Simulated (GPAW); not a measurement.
# 1T-PtSTe monolayer in an electric field, part 2 of 2

Aim: the dipole that a field along the normal induces in 1T-PtSTe monolayer.

GPAW 26.7.0; GPAW, PAW setups; layer in a repeated cell with vacuum, relaxation of atoms and in-plane cell (the session's first sound run).

So far, upper work function (eV): step 3 (plane waves, PBE) 5.80.

**6. Field on**

Level of this step: GPAW, PAW setups; slab in vacuum (GPAW).

Contents of run.py:

```python
import json
import numpy as np
from ase import Atoms
from gpaw import GPAW, PW
from gpaw.external import ConstantElectricField

slab = Atoms(
    ['Te', 'Pt', 'S'],
    positions=[
        [1.90389, 1.09921, 9.00000],
        [0.00000, -0.00000, 10.42912],
        [-0.00000, 2.19842, 11.61942]],
    cell=[[3.80779, 0.0, 0.0], [-1.90389, 3.29764, 0.0], [0.0, 0.0, 20.6194]],
    pbc=[True, True, False])

slab.calc = GPAW(mode=PW(400), xc='PBE', kpts={'size': (9, 9, 1), 'gamma': True},
                 occupations={'name': 'fermi-dirac', 'width': 0.05}, nbands='160%',
                 convergence={'density': 1e-05}, maxiter=200,
                 poissonsolver={'dipolelayer': 'xy'},
                 external=ConstantElectricField(-0.05, [0, 0, 1]),
                 symmetry={'tolerance': 1e-3}, txt='slab.txt')
result = {}
energy = slab.get_potential_energy()
fermi = slab.calc.get_fermi_level()
v = slab.calc.get_electrostatic_potential().mean((0, 1)) - fermi
n = slab.calc.get_pseudo_density().mean((0, 1))
L = slab.cell[2, 2]
z = np.arange(len(v)) * L / len(v)
low, high = slab.positions[:, 2].min(), slab.positions[:, 2].max()
below, above = np.interp([low - 6.8, high + 6.8], z, v)
slopes = [np.interp(x, z, np.gradient(v, z)) for x in (low - 6.8, high + 6.8)]
eps = np.array([[slab.calc.get_eigenvalues(k, s) for k in range(len(slab.calc.get_ibz_k_points()))]
                for s in range(slab.calc.get_number_of_spins())]) - fermi
top, bottom = eps[eps < 0].max(), eps[eps > 0].min()
dipole = slab.get_dipole_moment()[2]
print(f'energy {energy:.4f} eV, Fermi level {fermi:.4f} eV, dipole {dipole:.5f} e A')
print(f'potential 6.8 A off the faces, from the Fermi level: lower {below:.4f} eV, upper {above:.4f} eV')
print(f'slope of the potential there: lower {slopes[0]:.5f}, upper {slopes[1]:.5f} eV/A')
print(f'nearest levels on the mesh: {top:.4f} and {bottom:.4f} eV')
print('magnetic moment', round(slab.get_magnetic_moment(), 3))
result.update(energy=energy, fermi=fermi, dipole=dipole, below=below, above=above, slopes=slopes, edges=[top, bottom],
              z=z.tolist(), v=v.tolist(), n=n.tolist(), positions=slab.positions.tolist(),
              forces=slab.get_forces(apply_constraint=False).tolist(), moments=slab.get_magnetic_moments().tolist())
json.dump(result, open('result.json', 'w'))
```

The run is started by

```
OMP_NUM_THREADS=1 OPENBLAS_NUM_THREADS=1 python run.py
```

The program printed:

```text
energy -14.5212 eV, Fermi level -1.8390 eV, dipole -0.12097 e A
potential 6.8 A off the faces, from the Fermi level: lower 4.1723 eV, upper 5.9157 eV
slope of the potential there: lower 0.00003, upper -0.00005 eV/A
nearest levels on the mesh: -0.4891 and 0.4201 eV
magnetic moment 0.0
```

Wall time 1.8 min (1 thread of Arm Neoverse V2, shared host); peak memory 0.31 GiB.

**7. Field on**

Edit run.py of step 6 so:

```diff
@@ -19,3 +19,3 @@
                  poissonsolver={'dipolelayer': 'xy'},
-                 external=ConstantElectricField(-0.05, [0, 0, 1]),
+                 external=ConstantElectricField(0.05, [0, 0, 1]),
                  symmetry={'tolerance': 1e-3}, txt='slab.txt')
```

The program printed:

```text
energy -14.5109 eV, Fermi level -1.8534 eV, dipole -0.08649 e A
potential 6.8 A off the faces, from the Fermi level: lower 4.4405 eV, upper 5.6870 eV
slope of the potential there: lower 0.00003, upper -0.00005 eV/A
nearest levels on the mesh: -0.4833 and 0.4149 eV
magnetic moment 0.0
```

Elapsed: 1.8 min, on 1 thread; peak memory 0.31 GiB.

**8. In a field**

Edit run.py of step 7 so:

```diff
@@ -19,3 +19,3 @@
                  poissonsolver={'dipolelayer': 'xy'},
-                 external=ConstantElectricField(0.05, [0, 0, 1]),
+                 external=ConstantElectricField(0.1, [0, 0, 1]),
                  symmetry={'tolerance': 1e-3}, txt='slab.txt')
```

The program printed:

```text
energy -14.5070 eV, Fermi level -1.8610 eV, dipole -0.06923 e A
potential 6.8 A off the faces, from the Fermi level: lower 4.5755 eV, upper 5.5732 eV
slope of the potential there: lower 0.00003, upper -0.00005 eV/A
nearest levels on the mesh: -0.4804 and 0.4124 eV
magnetic moment 0.0
```

Wall time 1.8 min (1 thread); peak memory 0.31 GiB.

The dipole is now -0.0692 e Å, against -0.10 in the run without a field.

**9. Field on**

Edit run.py of step 8 so:

```diff
@@ -19,3 +19,3 @@
                  poissonsolver={'dipolelayer': 'xy'},
-                 external=ConstantElectricField(0.1, [0, 0, 1]),
+                 external=ConstantElectricField(0.2, [0, 0, 1]),
                  symmetry={'tolerance': 1e-3}, txt='slab.txt')
```

The program printed:

```text
energy -14.5018 eV, Fermi level -1.8772 eV, dipole -0.03462 e A
potential 6.8 A off the faces, from the Fermi level: lower 4.8473 eV, upper 5.3464 eV
slope of the potential there: lower 0.00002, upper -0.00005 eV/A
nearest levels on the mesh: -0.4747 and 0.4073 eV
magnetic moment 0.0
```

The job ended after 1.8 min (1 thread; peak memory 0.31 GiB).

The dipole is now -0.0346 e Å, against -0.10 in the run without a field.

**10. In a field**

Edit run.py of step 9 so:

```diff
@@ -19,3 +19,3 @@
                  poissonsolver={'dipolelayer': 'xy'},
-                 external=ConstantElectricField(0.2, [0, 0, 1]),
+                 external=ConstantElectricField(0.3, [0, 0, 1]),
                  symmetry={'tolerance': 1e-3}, txt='slab.txt')
```

The program printed:

```text
energy -14.5000 eV, Fermi level -1.8947 eV, dipole 0.00009 e A
potential 6.8 A off the faces, from the Fermi level: lower 5.1219 eV, upper 5.1207 eV
slope of the potential there: lower 0.00002, upper -0.00005 eV/A
nearest levels on the mesh: -0.4691 and 0.4022 eV
magnetic moment 0.0
```

Wall time 1.8 min (1 thread); peak memory 0.31 GiB.

The dipole is now 8.6e-5 e Å, against -0.10 in the run without a field.

**11. The series**

The members are put on one axis.

This step: induced dipole against applied field (GPAW 26.7.0).

Dipole along the normal against field:

```
field (V/Å)  dipole along the normal (e·Å)
     -0.200                         -0.173
     -0.100                         -0.138
     -0.050                         -0.121
      0.000                         -0.104
      0.050                        -0.0865
      0.100                        -0.0692
      0.200                        -0.0346
      0.300                         8.6e-5
```

**12. Outcome**

```yaml
work_function_upper_and_lower_face_fermi_level_placed_in_the_gap_by_the_smearing: 5.801 and 4.306 eV
ionisation_energy_from_the_upper_face_highest_filled_level_on_the_mesh: 6.29 eV
electron_affinity_from_the_upper_face_lowest_empty_kohn_sham_level_on_the_mesh: 5.38 eV
dipole_along_the_normal: -0.104 e Å
induced_dipole_per_field: 0.345 e Å per V/Å
out_of_plane_polarisability_per_area_alpha_eps_0_a: 4.98 Å
```

**Reading.** The field induces 0.345 e Å per V/Å, a polarisable thickness α/(ε0 A) of 4.98 Å beside 2.62 Å between the outermost nuclei. A perfect conductor would give the distance between its two image planes; a dielectric of thickness t gives t(1 - 1/ε). The two faces differ by 1.5 eV, the step that the slab's dipole makes (e p/(ε0 A) gives 1.5 eV), so the dipole layer is needed. The levels nearest the Fermi level on the mesh lie 0.904 eV apart, so the slab is gapped there: the smearing puts the Fermi level inside the gap, and from either face the ionisation energy is the work function plus 0.49 eV. Both are Kohn-Sham levels on the mesh, and semilocal gaps are too small, so the affinity tends to come out too large and the ionisation energy too small. The induced dipole is linear in the field over this range. With elements this heavy, spin-orbit coupling can move band edges by tenths of an eV. The relaxation of atoms and cell ran in a fully periodic cell without the dipole layer, so the atoms of this polar layer felt a small spurious field. The layer's cell and atoms come from the relaxation; spin-orbit coupling and temperature are left out.

[Logs are printed without paths, hosts, clocks, repeated set-up lines and the standing remarks that a program may print on its own settings, such as how far it seeks lower states.]

[Hosts, paths, dates, database ids (printed as entryN), source tags and the programs' standing remarks are cut or masked in the printed files.]
